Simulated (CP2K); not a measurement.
**Inner-shell spectrum of chlorooxirane**

Aim: the absorption lines of gas-phase chlorooxirane (Cl L₂,₃ and C K edges), atom by atom, and how they depend on functional, basis and the core-level correction.

Main program and level: CP2K 2026.2; linear-response TDDFT with core-valence separation, all-electron GAPW.

This is a report of a sequence of runs, with most program output left out.

### 1. The structure

Bond lengths: Cl1–C2 1.741 Å, C2–C3 1.499 Å, C2–O4 1.430 Å, C3–O4 1.435 Å, C2–H5 1.081 Å, C3–H6 1.082 Å, C3–H7 1.082 Å. Angles: Cl1–C2–C3 119.7°, Cl1–C2–O4 119.1°, Cl1–C2–H5 111.9°, C3–C2–O4 58.6°, C3–C2–H5 119.6°, O4–C2–H5 118.4°, C2–C3–O4 58.3°, C2–C3–H6 118.2°, C2–C3–H7 119.0°, O4–C3–H6 117.5°, O4–C3–H7 117.3°, H6–C3–H7 114.9°, C2–O4–C3 63.1°.

### 2. Geometry

The start structure is a rough guess, built from the bonding pattern.

File run.inp:

```
&GLOBAL
  PROJECT mol
  RUN_TYPE GEO_OPT
  PRINT_LEVEL LOW
  PREFERRED_DIAG_LIBRARY SCALAPACK
&END GLOBAL
&MOTION
  &GEO_OPT
    OPTIMIZER BFGS
    MAX_ITER 60
    MAX_FORCE 6.0E-4
    MAX_DR 6.0E-3
    RMS_DR 3.0E-3
  &END GEO_OPT
&END MOTION
&FORCE_EVAL
  &DFT
    BASIS_SET_FILE_NAME BASIS_MOLOPT_UZH
    POTENTIAL_FILE_NAME POTENTIAL_UZH
    CHARGE 0
    &MGRID
      CUTOFF 320
      REL_CUTOFF 40
    &END MGRID
    &SCF
      EPS_SCF 1.0E-6
      MAX_SCF 60
    &END SCF
    &XC
      &XC_FUNCTIONAL PBE
      &END XC_FUNCTIONAL
    &END XC
  &END DFT
  &SUBSYS
    &CELL
      ABC 11 11 11
      PERIODIC XYZ
    &END CELL
    &TOPOLOGY
      &CENTER_COORDINATES
      &END CENTER_COORDINATES
    &END TOPOLOGY
    &COORD
      Cl    1.806000   -1.095700   -0.187100
      C     0.670500    0.203700    0.040300
      C    -0.800600   -0.071300   -0.051300
      O    -0.161600    0.204200    1.203700
      H     1.061000    1.147600   -0.313700
      H    -1.439900    0.697100   -0.465300
      H    -1.135300   -1.085600   -0.226600
    &END COORD
    &KIND Cl
      BASIS_SET TZV2P-MOLOPT-PBE-GTH-q7
      POTENTIAL GTH-PBE-q7
    &END KIND
    &KIND C
      BASIS_SET TZV2P-MOLOPT-PBE-GTH-q4
      POTENTIAL GTH-PBE-q4
    &END KIND
    &KIND O
      BASIS_SET TZV2P-MOLOPT-PBE-GTH-q6
      POTENTIAL GTH-PBE-q6
    &END KIND
    &KIND H
      BASIS_SET TZV2P-MOLOPT-PBE-GTH-q1
      POTENTIAL GTH-PBE-q1
    &END KIND
  &END SUBSYS
&END FORCE_EVAL
```

Started as:

```sh
$ OMP_NUM_THREADS=2 cp2k.psmp -i run.inp -o run.out
```

The job ended after 67 s (2 threads of Arm Neoverse V2, shared host; peak memory 0.73 GiB; 1.8 min of CPU time).

The optimisation converged. Bond lengths (Å): Cl1–C2 1.778, C2–C3 1.467, C2–O4 1.413, C3–O4 1.467, C–H 1.091 to 1.093.

### 3. Cl L₂,₃ edge, PBEh(45%), aug-pc-1

One atom of each bonding pattern is excited: Cl1 (bonded to C).

File run.inp:

```
&GLOBAL
  PROJECT mol
  RUN_TYPE ENERGY
  PRINT_LEVEL LOW
  PREFERRED_DIAG_LIBRARY SCALAPACK
&END GLOBAL
&FORCE_EVAL
  &DFT
    BASIS_SET_FILE_NAME EMSL_BASIS_SETS
    POTENTIAL_FILE_NAME POTENTIAL
    AUTO_BASIS RI_XAS MEDIUM
    CHARGE 0
    &MGRID
      CUTOFF 300
      REL_CUTOFF 50
      NGRIDS 5
    &END MGRID
    &QS
      METHOD GAPW
    &END QS
    &POISSON
      PERIODIC NONE
      PSOLVER WAVELET
    &END POISSON
    &SCF
      SCF_GUESS ATOMIC
      EPS_SCF 1.0E-07
      MAX_SCF 60
    &END SCF
    &RELATIVISTIC
      METHOD ZORA
      ZORA_TYPE MP
      TRANSFORMATION ATOM
    &END RELATIVISTIC
    &XC
      &XC_FUNCTIONAL
        &HYB_GGA_XC_PBEH
          _BETA 0.45
        &END HYB_GGA_XC_PBEH
      &END XC_FUNCTIONAL
      &HF
        FRACTION 0.45
        &MEMORY
          MAX_MEMORY 4800
        &END MEMORY
      &END HF
    &END XC
    &XAS_TDP
      &DONOR_STATES
        DEFINE_EXCITED BY_INDEX
        ATOM_LIST 1
        STATE_TYPES 2p
        N_SEARCH 8
        LOCALIZE
      &END DONOR_STATES
      TAMM_DANCOFF T
      N_EXCITED 16
      EXCITATIONS RCS_SINGLET
      EXCITATIONS RCS_TRIPLET
      SOC
      GRID Cl 150 200
      &KERNEL
        RI_REGION 3
        &XC_FUNCTIONAL
          &HYB_GGA_XC_PBEH
            _BETA 0.45
          &END HYB_GGA_XC_PBEH
        &END XC_FUNCTIONAL
        &EXACT_EXCHANGE
          FRACTION 0.45
        &END EXACT_EXCHANGE
      &END KERNEL
    &END XAS_TDP
    &LOCALIZE
    &END LOCALIZE
  &END DFT
  &SUBSYS
    &CELL
      ABC 12 12 12
      PERIODIC NONE
    &END CELL
    &TOPOLOGY
      &CENTER_COORDINATES
      &END CENTER_COORDINATES
    &END TOPOLOGY
    &COORD
      Cl    1.821561   -1.109865   -0.145252
      C     0.638485    0.207248    0.023660
      C    -0.796316   -0.070085   -0.103005
      O    -0.160832    0.210207    1.188658
      H     1.084614    1.159944   -0.265534
      H    -1.474048    0.708684   -0.461515
      H    -1.113464   -1.106133   -0.237012
    &END COORD
    &KIND Cl
      BASIS_SET aug-pc-1
      POTENTIAL ALL
    &END KIND
    &KIND C
      BASIS_SET aug-pc-1
      POTENTIAL ALL
    &END KIND
    &KIND O
      BASIS_SET aug-pc-1
      POTENTIAL ALL
    &END KIND
    &KIND H
      BASIS_SET aug-pc-1
      POTENTIAL ALL
    &END KIND
  &END SUBSYS
&END FORCE_EVAL
```

Elapsed: 36 s, on 2 threads; peak memory 1.3 GiB.

123 basis functions. The leading line of an atom is its first one with 35 % of the strongest within 2.5 eV of its lowest line over the strength cut. The first lines with a strength over 0.0003, states within 0.01 eV together:

| atom | energy (eV) | states | strength, one atom |
| --- | --- | --- | --- |
| Cl1 (bonded to C) | 199.03 | 2 | 0.0065 |
|  | 200.55 | 2 | 0.0043 |
|  | 201.55 | 2 | 0.0010 |
|  | 201.67 | 2 | 0.0007 |
|  | 201.70 | 1 | 0.0012 |
|  | 202.86 | 1 | 0.0004 |
|  | 203.00 | 1 | 0.0005 |

Broadened with Gaussians of full width 0.5 eV, alike atoms added (oscillator strength per eV; rows of zeros left out):

| E (eV) | sum |
| --- | --- |
| 198.50 | 0.001 |
| 198.75 | 0.005 |
| 199.00 | 0.012 |
| 199.25 | 0.007 |
| 199.50 | 0.001 |
| 200.25 | 0.003 |
| 200.50 | 0.008 |
| 200.75 | 0.005 |
| 201.00 | 0.001 |
| 201.25 | 0.001 |
| 201.50 | 0.004 |
| 201.75 | 0.005 |
| 202.00 | 0.002 |
| 202.25 | 0.001 |
| 202.50 | 0.002 |
| 202.75 | 0.003 |
| 203.00 | 0.005 |
| 203.25 | 0.005 |
| 203.50 | 0.003 |
| 203.75 | 0.003 |
| 204.00 | 0.005 |
| 204.25 | 0.005 |
| 204.50 | 0.006 |
| 204.75 | 0.005 |
| 205.00 | 0.003 |
| 205.25 | 0.002 |
| 205.50 | 0.002 |
| 205.75 | 0.002 |
| 206.00 | 0.002 |
| 206.25 | 0.002 |
| 206.50 | 0.001 |

### 4. GW2X correction, Cl L₂,₃ edge

Changed: GW2X switched on. The orbitals of the earlier run with this functional and basis are copied in, so most of the SCF is skipped.

run.inp: that of step 3 with these lines changed.

```diff
@@ -25,3 +25,3 @@
     &SCF
-      SCF_GUESS ATOMIC
+      SCF_GUESS RESTART
       EPS_SCF 1.0E-07
@@ -72,2 +72,4 @@
       &END KERNEL
+      &GW2X
+      &END GW2X
     &END XAS_TDP
```

The job ended after 14 s (2 threads; peak memory 1.2 GiB).

The closing ENERGY line (-613.873 Ha) differs from the SCF total energy (-615.218 Ha); it is printed after the GW2X step and isn't used here.

The lowest line over the strength cut lies at 202.80 eV, against 199.03 eV (PBEh(45%), aug-pc-1).

Core ionisation energies at this level: Cl1 207.03/207.17/208.60 eV; the 2p½ level lies 1.50 eV above the 2p3/2 pair.

### 5. C K edge, PBEh(45%), aug-pc-1

One atom of each bonding pattern is excited: C2 (bonded to C, Cl, O and H) and C3 (bonded to C, O and 2 H).

run.inp: that of step 4 with these lines changed.

```diff
@@ -25,3 +25,3 @@
     &SCF
-      SCF_GUESS RESTART
+      SCF_GUESS ATOMIC
       EPS_SCF 1.0E-07
@@ -29,7 +29,2 @@
     &END SCF
-    &RELATIVISTIC
-      METHOD ZORA
-      ZORA_TYPE MP
-      TRANSFORMATION ATOM
-    &END RELATIVISTIC
     &XC
@@ -50,4 +45,4 @@
         DEFINE_EXCITED BY_INDEX
-        ATOM_LIST 1
-        STATE_TYPES 2p
+        ATOM_LIST 2 3
+        STATE_TYPES 1s 1s
         N_SEARCH 8
@@ -56,7 +51,4 @@
       TAMM_DANCOFF T
-      N_EXCITED 16
-      EXCITATIONS RCS_SINGLET
-      EXCITATIONS RCS_TRIPLET
-      SOC
-      GRID Cl 150 200
+      N_EXCITED 30
+      GRID C 150 200
       &KERNEL
@@ -72,4 +64,2 @@
       &END KERNEL
-      &GW2X
-      &END GW2X
     &END XAS_TDP
```

Elapsed: 38 s, on 2 threads; peak memory 1.3 GiB.

123 basis functions. The leading line of an atom is its first one with 35 % of the strongest within 2.5 eV of its lowest line over the strength cut. The first lines with a strength over 0.0015, states within 0.01 eV together:

| atom | energy (eV) | states | strength, one atom |
| --- | --- | --- | --- |
| C2 (bonded to C, Cl, O and H) | 284.86 | 1 | 0.0594 |
|  | 286.21 | 1 | 0.0562 |
|  | 286.97 | 1 | 0.0166 |
|  | 287.38 | 1 | 0.0089 |
|  | 289.21 | 1 | 0.0093 |
|  | 289.37 | 1 | 0.0029 |
|  | 289.48 | 1 | 0.0047 |
| C3 (bonded to C, O and 2 H) | 284.13 | 1 | 0.0524 |
|  | 285.55 | 1 | 0.0108 |
|  | 285.87 | 1 | 0.0196 |
|  | 286.24 | 1 | 0.0085 |
|  | 286.61 | 1 | 0.0130 |
|  | 286.95 | 1 | 0.0027 |
|  | 287.74 | 1 | 0.0087 |

On this uncorrected scale the thresholds (GW2X ionisation energy less its shift, from the run below) lie at C2 289.2 and C3 287.8 eV; lines above them are discretised continuum.

Broadened with Gaussians of full width 0.5 eV, alike atoms added (oscillator strength per eV; rows of zeros left out):

| E (eV) | sum | C2 | C3 |
| --- | --- | --- | --- |
| 283.50 | 0.001 | 0.000 | 0.001 |
| 283.75 | 0.021 | 0.000 | 0.021 |
| 284.00 | 0.082 | 0.000 | 0.082 |
| 284.25 | 0.085 | 0.002 | 0.083 |
| 284.50 | 0.049 | 0.028 | 0.021 |
| 284.75 | 0.100 | 0.098 | 0.001 |
| 285.00 | 0.089 | 0.088 | 0.001 |
| 285.25 | 0.028 | 0.020 | 0.008 |
| 285.50 | 0.030 | 0.002 | 0.028 |
| 285.75 | 0.056 | 0.010 | 0.046 |
| 286.00 | 0.106 | 0.065 | 0.041 |
| 286.25 | 0.132 | 0.103 | 0.029 |
| 286.50 | 0.074 | 0.044 | 0.030 |
| 286.75 | 0.047 | 0.023 | 0.024 |
| 287.00 | 0.044 | 0.034 | 0.010 |
| 287.25 | 0.030 | 0.027 | 0.003 |
| 287.50 | 0.025 | 0.016 | 0.009 |
| 287.75 | 0.026 | 0.005 | 0.021 |
| 288.00 | 0.029 | 0.003 | 0.026 |
| 288.25 | 0.035 | 0.002 | 0.033 |
| 288.50 | 0.032 | 0.001 | 0.031 |
| 288.75 | 0.017 | 0.002 | 0.015 |
| 289.00 | 0.021 | 0.013 | 0.008 |
| 289.25 | 0.038 | 0.028 | 0.010 |
| 289.50 | 0.034 | 0.026 | 0.009 |
| 289.75 | 0.019 | 0.014 | 0.006 |
| 290.00 | 0.012 | 0.009 | 0.003 |
| 290.25 | 0.013 | 0.007 | 0.006 |
| 290.50 | 0.022 | 0.008 | 0.014 |
| 290.75 | 0.032 | 0.010 | 0.023 |
| 291.00 | 0.039 | 0.010 | 0.029 |
| 291.25 | 0.034 | 0.008 | 0.027 |
| 291.50 | 0.037 | 0.014 | 0.023 |
| 291.75 | 0.043 | 0.023 | 0.020 |
| 292.00 | 0.048 | 0.029 | 0.019 |
| 292.25 | 0.044 | 0.018 | 0.026 |
| 292.50 | 0.030 | 0.007 | 0.023 |
| 292.75 | 0.021 | 0.006 | 0.015 |
| 293.00 | 0.030 | 0.013 | 0.017 |

### 6. GW2X correction, C K edge

Changed: GW2X switched on. The orbitals of the earlier run with this functional and basis are copied in, so most of the SCF is skipped.

run.inp: that of step 5 with these lines changed.

```diff
@@ -25,3 +25,3 @@
     &SCF
-      SCF_GUESS ATOMIC
+      SCF_GUESS RESTART
       EPS_SCF 1.0E-07
@@ -64,2 +64,4 @@
       &END KERNEL
+      &GW2X
+      &END GW2X
     &END XAS_TDP
```

The job ended after 17 s (2 threads; peak memory 1.3 GiB).

The closing ENERGY line (-611.735 Ha) differs from the SCF total energy (-613.081 Ha); it is printed after the GW2X step and isn't used here.

Against PBEh(45%) in aug-pc-1, the leading lines move by +5.62 eV (C2, to 290.48) and +6.12 eV (C3, to 290.25).

| atom | GW2X shift (eV) | core ionisation energy (eV) | leading line (eV) | term value (eV) |
| --- | --- | --- | --- | --- |
| C2 | 5.62 | 294.81 | 290.48 | 4.33 |
| C3 | 6.12 | 293.95 | 290.25 | 3.70 |

### 7. Another functional, Cl L₂,₃ edge

Changed: functional from PBEh(45%) to BHandHLYP.

run.inp: that of step 3 with these lines changed.

```diff
@@ -36,8 +36,7 @@
       &XC_FUNCTIONAL
-        &HYB_GGA_XC_PBEH
-          _BETA 0.45
-        &END HYB_GGA_XC_PBEH
+        &HYB_GGA_XC_BHANDHLYP
+        &END HYB_GGA_XC_BHANDHLYP
       &END XC_FUNCTIONAL
       &HF
-        FRACTION 0.45
+        FRACTION 0.5
         &MEMORY
@@ -64,8 +63,7 @@
         &XC_FUNCTIONAL
-          &HYB_GGA_XC_PBEH
-            _BETA 0.45
-          &END HYB_GGA_XC_PBEH
+          &HYB_GGA_XC_BHANDHLYP
+          &END HYB_GGA_XC_BHANDHLYP
         &END XC_FUNCTIONAL
         &EXACT_EXCHANGE
-          FRACTION 0.45
+          FRACTION 0.5
         &END EXACT_EXCHANGE
```

Elapsed: 33 s, on 2 threads; peak memory 1.3 GiB.

The lowest line over the strength cut lies at 200.25 eV, against 199.03 eV (PBEh(45%), aug-pc-1).

### 8. Another functional, C K edge

Changed: functional from PBEh(45%) to PBEh(60%).

run.inp: that of step 5 with these lines changed.

```diff
@@ -32,3 +32,3 @@
         &HYB_GGA_XC_PBEH
-          _BETA 0.45
+          _BETA 0.60
         &END HYB_GGA_XC_PBEH
@@ -36,3 +36,3 @@
       &HF
-        FRACTION 0.45
+        FRACTION 0.6
         &MEMORY
@@ -57,3 +57,3 @@
           &HYB_GGA_XC_PBEH
-            _BETA 0.45
+            _BETA 0.60
           &END HYB_GGA_XC_PBEH
@@ -61,3 +61,3 @@
         &EXACT_EXCHANGE
-          FRACTION 0.45
+          FRACTION 0.6
         &END EXACT_EXCHANGE
```

The job ended after 38 s (2 threads; peak memory 1.3 GiB; 62 s of CPU time).

Against PBEh(45%) in aug-pc-1, the leading lines move by +3.83 eV (C2, to 288.69) and +3.89 eV (C3, to 288.02); the strength of C2's goes from 0.0594 to 0.0692. The next line of C2 over the strength cut lies 1.47 eV higher, against 1.35.

### 9. GW2X on another functional, Cl L₂,₃ edge

Changed: functional from PBEh(45%) to BHandHLYP and GW2X switched on. The orbitals of the earlier run with this functional and basis are copied in, so most of the SCF is skipped.

run.inp: that of step 3 with these lines changed.

```diff
@@ -25,3 +25,3 @@
     &SCF
-      SCF_GUESS ATOMIC
+      SCF_GUESS RESTART
       EPS_SCF 1.0E-07
@@ -36,8 +36,7 @@
       &XC_FUNCTIONAL
-        &HYB_GGA_XC_PBEH
-          _BETA 0.45
-        &END HYB_GGA_XC_PBEH
+        &HYB_GGA_XC_BHANDHLYP
+        &END HYB_GGA_XC_BHANDHLYP
       &END XC_FUNCTIONAL
       &HF
-        FRACTION 0.45
+        FRACTION 0.5
         &MEMORY
@@ -64,10 +63,11 @@
         &XC_FUNCTIONAL
-          &HYB_GGA_XC_PBEH
-            _BETA 0.45
-          &END HYB_GGA_XC_PBEH
+          &HYB_GGA_XC_BHANDHLYP
+          &END HYB_GGA_XC_BHANDHLYP
         &END XC_FUNCTIONAL
         &EXACT_EXCHANGE
-          FRACTION 0.45
+          FRACTION 0.5
         &END EXACT_EXCHANGE
       &END KERNEL
+      &GW2X
+      &END GW2X
     &END XAS_TDP
```

Elapsed: 14 s, on 2 threads; peak memory 1.2 GiB.

The closing ENERGY line (-613.873 Ha) differs from the SCF total energy (-615.414 Ha); it is printed after the GW2X step and isn't used here.

The lowest line over the strength cut lies at 202.46 eV, against 199.03 eV (PBEh(45%), aug-pc-1).

Core ionisation energies at this level: Cl1 207.03/207.16/208.62 eV; the 2p½ level lies 1.52 eV above the 2p3/2 pair.

### 10. GW2X on another functional, C K edge

Changed: functional from PBEh(45%) to PBEh(60%) and GW2X switched on. The orbitals of the earlier run with this functional and basis are copied in, so most of the SCF is skipped.

run.inp: that of step 5 with these lines changed.

```diff
@@ -25,3 +25,3 @@
     &SCF
-      SCF_GUESS ATOMIC
+      SCF_GUESS RESTART
       EPS_SCF 1.0E-07
@@ -32,3 +32,3 @@
         &HYB_GGA_XC_PBEH
-          _BETA 0.45
+          _BETA 0.60
         &END HYB_GGA_XC_PBEH
@@ -36,3 +36,3 @@
       &HF
-        FRACTION 0.45
+        FRACTION 0.6
         &MEMORY
@@ -57,3 +57,3 @@
           &HYB_GGA_XC_PBEH
-            _BETA 0.45
+            _BETA 0.60
           &END HYB_GGA_XC_PBEH
@@ -61,5 +61,7 @@
         &EXACT_EXCHANGE
-          FRACTION 0.45
+          FRACTION 0.6
         &END EXACT_EXCHANGE
       &END KERNEL
+      &GW2X
+      &END GW2X
     &END XAS_TDP
```

Wall time 16 s (2 threads); peak memory 1.3 GiB; 26 s of CPU time.

The closing ENERGY line (-611.740 Ha) differs from the SCF total energy (-613.106 Ha); it is printed after the GW2X step and isn't used here.

Against PBEh(45%) in aug-pc-1, the leading lines move by +4.08 eV (C2, to 288.94) and +4.63 eV (C3, to 288.76). The next line of C2 over the strength cut lies 1.47 eV higher, against 1.35.

| atom | GW2X shift (eV) | core ionisation energy (eV) | leading line (eV) | term value (eV) |
| --- | --- | --- | --- | --- |
| C2 | 0.25 | 295.03 | 288.94 | 6.09 |
| C3 | 0.75 | 294.15 | 288.76 | 5.39 |

### 11. Another basis, Cl L₂,₃ edge

Changed: basis from aug-pc-1 to pc-2.

run.inp: that of step 3 with these lines changed.

```diff
@@ -95,3 +95,3 @@
     &KIND Cl
-      BASIS_SET aug-pc-1
+      BASIS_SET pc-2
       POTENTIAL ALL
@@ -99,3 +99,3 @@
     &KIND C
-      BASIS_SET aug-pc-1
+      BASIS_SET pc-2
       POTENTIAL ALL
@@ -103,3 +103,3 @@
     &KIND O
-      BASIS_SET aug-pc-1
+      BASIS_SET pc-2
       POTENTIAL ALL
@@ -107,3 +107,3 @@
     &KIND H
-      BASIS_SET aug-pc-1
+      BASIS_SET pc-2
       POTENTIAL ALL
```

It took 46 s on 2 threads; peak memory 1.5 GiB.

The lowest line over the strength cut lies at 199.16 eV, against 199.03 eV (PBEh(45%), aug-pc-1).

| atom | energy (eV) | states | strength, one atom |
| --- | --- | --- | --- |
| Cl1 (bonded to C) | 199.16 | 2 | 0.0107 |
|  | 199.52 | 1 | 0.0004 |
|  | 200.68 | 2 | 0.0075 |
|  | 201.08 | 1 | 0.0006 |

### 12. The Cl L₂,₃ edge level by level

| level | exact exchange (%) | Cl1 (eV) |
| --- | --- | --- |
| PBEh(45%) | 45 | 199.0 |
| BHandHLYP | 50 | 200.3 |
| PBEh(45%) + GW2X | 45 | 202.8 |
| BHandHLYP + GW2X | 50 | 202.5 |

First maxima of the broadened partial spectra.

### 13. The C K edge level by level

| level | exact exchange (%) | C2 (eV) | C3 (eV) |
| --- | --- | --- | --- |
| PBEh(45%) | 45 | 284.86 | 284.13 |
| PBEh(60%) | 60 | 288.69 | 288.02 |
| PBEh(45%) + GW2X | 45 | 290.48 | 290.25 |
| PBEh(60%) + GW2X | 60 | 288.94 | 288.76 |

Leading lines.

### 14. What came out

```yaml
c_1s_ionisation_energy_pbeh_45_gw2x: C2 294.81 and C3 293.95 eV
cl_l_edge_leading_lines_pbeh_45_gw2x: Cl1 202.80 eV
c_k_edge_leading_lines_pbeh_45_gw2x: C2 290.48 eV and C3 290.25 eV
```

In words: With GW2X the ionisation energy of C2 follows the functional less (294.81 and 295.03 eV) than the term value does (4.33 and 6.09 eV). At the C K edge the leading line of C2 moves from 284.9 eV (PBEh(45%)) to 288.7 eV (PBEh(60%)); with GW2X it lies at 290.5 eV (PBEh(45%)) and 288.9 eV (PBEh(60%)). At PBEh(45%) + GW2X the leading lines run from C3 (bonded to C, O and 2 H) to C2 (bonded to C, Cl, O and H) over 0.23 eV. Lines are vertical, at one geometry, with no vibrational structure. GW2X ionisation energies and lines can be off by 1 to 2 eV either way, and a good line position may hide errors that cancel. Rydberg lines, and the discretised continuum above threshold, depend on the basis and the box.

[Logs are printed without paths, hosts, clocks, repeated set-up lines and the standing remarks that a program may print on its own settings, such as how far it seeks lower states.]

[Hosts, paths, dates, database ids (printed as entryN), source tags and the programs' standing remarks are cut or masked in the printed files.]
